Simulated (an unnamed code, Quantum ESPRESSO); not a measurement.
# Ti2NO2 MXene, 1 layer: response to a perpendicular field, part 2 of 6

Aim: how Ti2NO2 MXene, 1 layer screens a field along its normal, and what the field does to its bands.

Quantum ESPRESSO 7.5; plane-wave DFT, PBE, GBRV ultrasoft pseudopotentials; geometry and cross-check by the unnamed code with PAW datasets.

So far: Set-up; Relaxation with the unnamed code.

## 3. SCF with pw.x: no field

The zero-field run is the reference. tefield and dipfield are on already, so that all runs share k-points and boundary.

Level of this step: plane-wave DFT, PBE, GBRV ultrasoft pseudopotentials (Quantum ESPRESSO 7.5).

f0.in reads:

```
&control
  prefix = 'f0'
  outdir = './out'
  pseudo_dir = './pseudo'
  calculation = 'scf'
  tprnfor = .true.
  tefield = .true.
  dipfield = .true.
/
&system
  ibrav = 0
  nat = 5
  ntyp = 3
  ecutwfc = 40
  ecutrho = 200
  occupations = 'smearing'
  smearing = 'fd'
  degauss = 0.004
  edir = 3
  emaxpos = 0.97
  eopreg = 0.04
  eamp = 0.0
/
&electrons
  conv_thr = 1e-09
  mixing_beta = 0.4
  electron_maxstep = 120
  mixing_mode = 'plain'
/
ATOMIC_SPECIES
  O   15.9990  o_pbe_v1.2.uspp.F.UPF
  Ti  47.8670  ti_pbe_v1.4.uspp.F.UPF
  N   14.0070  n_pbe_v1.2.uspp.F.UPF
CELL_PARAMETERS angstrom
  2.99865505084287 -0.00000000000000 0.00000000000000
  -1.49932752542144 2.59691145121644 -0.00000000000000
  0.00000000000000 -0.00000000000000 21.71584133400000
ATOMIC_POSITIONS crystal
  O   0.333333333333 0.666666666667 0.398344859089
  Ti  0.666666666667 0.333333333333 0.441682227255
  N   -0.000000000000 -0.000000000000 0.499999999493
  Ti  0.333333333333 0.666666666667 0.558317773353
  O   0.666666666667 0.333333333333 0.601655140810
K_POINTS automatic
  12 12 1 0 0 0
```

Command:

```console
OMP_NUM_THREADS=1 mpirun -n 4 pw.x -nk 4 -in f0.in > f0.out
```

The program printed:

```text
Program PWSCF v.7.5 starts
[citation notice left out]

     Parallel version (MPI & OpenMP), running on       4 processor cores
     Number of MPI processes:                 4
     Threads/MPI process:                     1

     MPI processes distributed on     1 nodes
[...]
Current dimensions of program PWSCF are:
     Max number of different atomic species (ntypx) = 10
     Max number of k-points (npk) =  40000
     Max angular momentum in pseudopotentials (lmaxx) =  4
     Presently no symmetry can be used with electric field

     K-points division:     npool     =       4
     Subspace diagonalization in iterative solution of the eigenvalue problem:
     a serial algorithm will be used

     G-vector sticks info
     --------------------
     sticks:   dense  smooth     PW     G-vecs:    dense   smooth      PW
     Sum         439     361    121                54527    39141    7957

     Using Slab Decomposition

     bravais-lattice index     =            0
     lattice parameter (alat)  =       5.6666  a.u.
     unit-cell volume          =    1141.1873 (a.u.)^3
     number of atoms/cell      =            5
     number of atomic types    =            3
     number of electrons       =        41.00
     number of Kohn-Sham states=           25
     kinetic-energy cutoff     =      40.0000  Ry
     charge density cutoff     =     200.0000  Ry
     scf convergence threshold =      1.0E-09
     mixing beta               =       0.4000
     number of iterations used =            8  plain     mixing
     Exchange-correlation= SLA  PW   PBE  PBE
                           (   1   4   3   4   0   0   0)

     celldm(1)=   5.666637  celldm(2)=   0.000000  celldm(3)=   0.000000
     celldm(4)=   0.000000  celldm(5)=   0.000000  celldm(6)=   0.000000

     crystal axes: (cart. coord. in units of alat)
               a(1) = (   1.000000  -0.000000   0.000000 )
               a(2) = (  -0.500000   0.866025  -0.000000 )
               a(3) = (   0.000000  -0.000000   7.241860 )

     reciprocal axes: (cart. coord. in units 2 pi/alat)
               b(1) = (  1.000000  0.577350  0.000000 )
               b(2) = (  0.000000  1.154701  0.000000 )
               b(3) = (  0.000000  0.000000  0.138086 )

     PseudoPot. # 1 for O  read from file:
     ./pseudo/o_pbe_v1.2.uspp.F.UPF
     Pseudo is Ultrasoft + core correction, Zval =  6.0
     Generated by new atomic code, or converted to UPF format
     Using radial grid of  737 points,  5 beta functions with:
                l(1) =   0
                l(2) =   0
                l(3) =   1
                l(4) =   1
                l(5) =   2
     Q(r) pseudized with  8 coefficients,  rinner =    0.900   0.900   0.900
                                                       0.900   0.900

     PseudoPot. # 2 for Ti read from file:
     ./pseudo/ti_pbe_v1.4.uspp.F.UPF
     Pseudo is Ultrasoft + core correction, Zval = 12.0
     Generated by new atomic code, or converted to UPF format
     Using radial grid of  851 points,  6 beta functions with:
                l(1) =   0
                l(2) =   0
                l(3) =   1
                l(4) =   1
                l(5) =   2
                l(6) =   2
     Q(r) pseudized with  6 coefficients,  rinner =    1.000   1.000   1.000
                                                       1.000   1.000

     PseudoPot. # 3 for N  read from file:
     ./pseudo/n_pbe_v1.2.uspp.F.UPF
     Pseudo is Ultrasoft + core correction, Zval =  5.0
     Generated by new atomic code, or converted to UPF format
     Using radial grid of  729 points,  4 beta functions with:
                l(1) =   0
                l(2) =   0
                l(3) =   1
                l(4) =   1
     Q(r) pseudized with  8 coefficients,  rinner =    0.900   0.900   0.900

     atomic species   valence    mass     pseudopotential
     O                 6.00    15.99900     O ( 1.00)
     Ti               12.00    47.86700     Ti( 1.00)
     N                 5.00    14.00700     N ( 1.00)

     No symmetry found

   Cartesian axes

     site n.     atom                  positions (alat units)
         1        O      tau(   1) = (  -0.0000000   0.5773503   2.8847579  )
         2        Ti     tau(   2) = (   0.5000000   0.2886751   3.1986010  )
         3        N      tau(   3) = (   0.0000000   0.0000000   3.6209302  )
         4        Ti     tau(   4) = (  -0.0000000   0.5773503   4.0432594  )
         5        O      tau(   5) = (   0.5000000   0.2886751   4.3571026  )

     number of k points=    74  Fermi-Dirac smearing, width (Ry)=  0.0040
                       cart. coord. in units 2pi/alat
        k(    1) = (   0.0000000   0.0000000   0.0000000), wk =   0.0138889
        k(    2) = (   0.0000000   0.0962250   0.0000000), wk =   0.0277778
        k(    3) = (   0.0000000   0.1924501   0.0000000), wk =   0.0277778
        k(    4) = (   0.0000000   0.2886751   0.0000000), wk =   0.0277778
        k(    5) = (   0.0000000   0.3849002   0.0000000), wk =   0.0277778
        k(    6) = (   0.0000000   0.4811252   0.0000000), wk =   0.0277778
        k(    7) = (   0.0000000  -0.5773503   0.0000000), wk =   0.0138889
        k(    8) = (   0.0833333   0.0481125   0.0000000), wk =   0.0277778
        k(    9) = (   0.0833333   0.1443376   0.0000000), wk =   0.0277778
        k(   10) = (   0.0833333   0.2405626   0.0000000), wk =   0.0277778
[...]
k(   74) = (  -0.5000000  -0.8660254   0.0000000), wk =   0.0138889

     Dense  grid:    54527 G-vectors     FFT dimensions: (  25,  25, 192)

     Smooth grid:    39141 G-vectors     FFT dimensions: (  24,  24, 180)

     Check: negative core charge=   -0.000003

     Initial potential from superposition of free atoms

     starting charge      38.9999, renormalised to      41.0000

     negative rho (up, down):  6.250E-03 0.000E+00

     Adding external electric field

     Computed dipole along edir(3) :
        Dipole                0.0000 Ry au,          0.0000 Debye
        Dipole field          0.0000 Ry au,

        Potential amp.       -0.0000 Ry
        Total length         39.3955 bohr

     Starting wfcs are   32 randomized atomic wfcs

     Self-consistent Calculation

     iteration #  1     ecut=    40.00 Ry     beta= 0.40
     Davidson diagonalization with overlap
[...]
total energy              =    -323.83503474 Ry
     estimated scf accuracy    <       0.00557648 Ry

     iteration #  7     ecut=    40.00 Ry     beta= 0.40
[...]
negative rho (up, down):  5.312E-03 0.000E+00

[...]
Dipole                0.0013 Ry au,          0.0034 Debye
[...]
total energy              =    -323.83563575 Ry
     estimated scf accuracy    <       0.00033920 Ry

     iteration #  8     ecut=    40.00 Ry     beta= 0.40
[...]
negative rho (up, down):  5.296E-03 0.000E+00

[...]
Dipole               -0.0003 Ry au,         -0.0008 Debye
[...]
total energy              =    -323.83565398 Ry
     estimated scf accuracy    <       0.00044594 Ry

     iteration #  9     ecut=    40.00 Ry     beta= 0.40
[...]
negative rho (up, down):  5.285E-03 0.000E+00

[...]
Dipole               -0.0003 Ry au,         -0.0007 Debye
[...]
total energy              =    -323.83563751 Ry
     estimated scf accuracy    <       0.00010225 Ry

     iteration # 10     ecut=    40.00 Ry     beta= 0.40
[...]
negative rho (up, down):  5.288E-03 0.000E+00

[...]
Dipole                0.0001 Ry au,          0.0002 Debye
[...]
total energy              =    -323.83566596 Ry
     estimated scf accuracy    <       0.00001874 Ry

     iteration # 11     ecut=    40.00 Ry     beta= 0.40
[...]
negative rho (up, down):  5.287E-03 0.000E+00

[...]
Dipole                0.0000 Ry au,          0.0001 Debye
[...]
total energy              =    -323.83567065 Ry
     estimated scf accuracy    <       0.00000104 Ry

     iteration # 12     ecut=    40.00 Ry     beta= 0.40
[...]
negative rho (up, down):  5.287E-03 0.000E+00

[...]
Dipole               -0.0000 Ry au,         -0.0001 Debye
[...]
total energy              =    -323.83567051 Ry
     estimated scf accuracy    <       0.00000057 Ry

     iteration # 13     ecut=    40.00 Ry     beta= 0.40
[...]
negative rho (up, down):  5.287E-03 0.000E+00

[...]
Dipole                0.0000 Ry au,          0.0000 Debye
[...]
total energy              =    -323.83567068 Ry
     estimated scf accuracy    <       0.00000014 Ry

     iteration # 14     ecut=    40.00 Ry     beta= 0.40
[...]
negative rho (up, down):  5.287E-03 0.000E+00

[...]
Dipole                0.0000 Ry au,          0.0000 Debye
[...]
total energy              =    -323.83567070 Ry
     estimated scf accuracy    <          3.2E-09 Ry

     iteration # 15     ecut=    40.00 Ry     beta= 0.40
[...]
negative rho (up, down):  5.287E-03 0.000E+00

[...]
Dipole                0.0000 Ry au,          0.0000 Debye
[...]
total energy              =    -323.83567070 Ry
     estimated scf accuracy    <          2.6E-09 Ry

     iteration # 16     ecut=    40.00 Ry     beta= 0.40
[...]
negative rho (up, down):  5.287E-03 0.000E+00

[...]
Dipole                0.0000 Ry au,          0.0000 Debye
[...]
End of self-consistent calculation

          k = 0.0000 0.0000 0.0000 (  4871 PWs)   bands (ev):

   -58.3028 -58.2665 -34.6977 -34.4379 -34.3435 -34.3435 -34.3231 -34.3231
   -19.3598 -19.1561 -15.5709  -6.8966  -5.7840  -5.7840  -5.0680  -5.0093
    -5.0093  -2.8215  -2.3183  -2.3183  -0.0357  -0.0357   0.7197   0.8935
     0.8935

          k = 0.0000 0.0962 0.0000 (  4878 PWs)   bands (ev):

   -58.2978 -58.2626 -34.6861 -34.4481 -34.3681 -34.3581 -34.3528 -34.3283
   -19.2999 -19.1208 -15.5690  -6.8317  -5.8626  -5.7220  -5.2020  -4.9754
    -4.8978  -2.8366  -2.6464  -2.5565   0.0559   0.2169   0.5560   0.9086
     1.1774

          k = 0.0000 0.1925 0.0000 (  4908 PWs)   bands (ev):

   -58.2839 -58.2519 -34.6545 -34.5153 -34.4588 -34.3880 -34.3768 -34.3437
   -19.1472 -19.0288 -15.5441  -6.6928  -5.9636  -5.5599  -5.4836  -4.8926
    -4.5698  -3.8470  -3.0104  -2.5517  -0.0874   0.6013   0.7831   1.0975
     1.4607

          k = 0.0000 0.2887 0.0000 (  4882 PWs)   bands (ev):

   -58.2646 -58.2377 -34.6488 -34.6157 -34.5717 -34.4081 -34.3882 -34.3659
   -18.9676 -18.9141 -15.4551  -6.6272  -6.0173  -5.5842  -5.3731  -4.8958
    -4.8047  -4.0989  -3.3809  -2.8834  -0.2165   0.8141   1.0387   1.5001
     1.6103

          k = 0.0000 0.3849 0.0000 (  4888 PWs)   bands (ev):

   -58.2447 -58.2239 -34.7757 -34.7182 -34.5456 -34.4384 -34.3889 -34.3866
   -18.8243 -18.8153 -15.2880  -6.7665  -6.2395  -5.7171  -5.2715  -4.9163
    -4.7345  -3.9927  -3.5420  -3.3179  -0.3257   1.0712   1.0987   1.6344
     1.7397

          k = 0.0000 0.4811 0.0000 (  4896 PWs)   bands (ev):

   -58.2293 -58.2146 -34.8713 -34.8057 -34.5028 -34.4603 -34.4059 -34.3902
   -18.7595 -18.7384 -15.1055  -7.2521  -6.1823  -5.6982  -5.2789  -4.6805
    -4.6557  -4.2939  -3.5382  -3.3902  -0.4101   1.0213   1.3653   1.7360
     1.7734

[...]
the Fermi energy is    -0.0512 ev

!    total energy              =    -323.83567070 Ry
     estimated scf accuracy    <          2.3E-10 Ry
     smearing contrib. (-TS)   =      -0.00231906 Ry
     internal energy E=F+TS    =    -323.83335164 Ry

     The total energy is F=E-TS. E is the sum of the following terms:
     one-electron contribution =   -2969.19815492 Ry
     hartree contribution      =    1485.82870333 Ry
     xc contribution           =     -56.15571156 Ry
     ewald contribution        =    1215.69181150 Ry
     electric field correction =       0.00000000 Ry

     convergence has been achieved in  16 iterations

     negative rho (up, down):  5.287E-03 0.000E+00

     Forces acting on atoms (cartesian axes, Ry/au):

     atom    1 type  1   force =     0.00000001    0.00000002   -0.00097269
     atom    2 type  2   force =    -0.00000002   -0.00000001    0.00057406
     atom    3 type  3   force =     0.00000001   -0.00000000   -0.00000037
     atom    4 type  2   force =     0.00000001    0.00000000   -0.00057329
     atom    5 type  1   force =    -0.00000001   -0.00000001    0.00097229

     Total force =     0.001597     Total SCF correction =     0.000042

[...]
=------------------------------------------------------------------------------=
   JOB DONE.
=------------------------------------------------------------------------------=
```

Numbers from this step:

```
free energy             : -4406.0088 eV
energy at zero smearing : -4405.9930 eV
Fermi energy            : -0.0512 eV
dipole along the normal : 0 e·Å
```

The run needed 16 iterations to bring the estimated error under 1e-09 Ry; the largest force on any atom, held or free, is 0.03 eV/Å.

## 4. Potential by pp.x

The vacuum level is read from the electrostatic potential (plot_num = 11), averaged over planes.

f0.pot.in reads:

```
&inputpp
  prefix = 'f0'
  outdir = './out'
  filplot = 'f0.pot.dat'
  plot_num = 11
/
```

Command:

```console
OMP_NUM_THREADS=1 mpirun -n 4 pp.x -in f0.pot.in > f0.pot.out
```

This step gave:

* work function of the upper face: 5.726 eV
* slope of the potential above: 9.25e-6 eV/Å
* upper vacuum line continued to the top atoms, over the Fermi level: 5.726 eV
* work function of the lower face: 5.726 eV
* slope of the potential below: -5.55e-6 eV/Å
* lower vacuum line continued to the bottom atoms, over the Fermi level: 5.726 eV

The vacuum is flat to 0.1 meV/Å, so its level is well defined. Inside the slab the curve depends on the local part of the pseudopotentials; only the vacuum level has a meaning of its own.

(Continued in part 3 of 6.)

[Logs are printed without paths, hosts, clocks, repeated set-up lines and the standing remarks that a program may print on its own settings, such as how far it seeks lower states.]

[Hosts, paths, dates, database ids (printed as entryN), source tags and the programs' standing remarks are cut or masked in the printed files.]

[Maps of the electrostatic potential energy from the unnamed code leave out the sawtooth potential of an applied field or a dipole correction, so their vacuum need not be flat; planar profiles and work functions include it.]
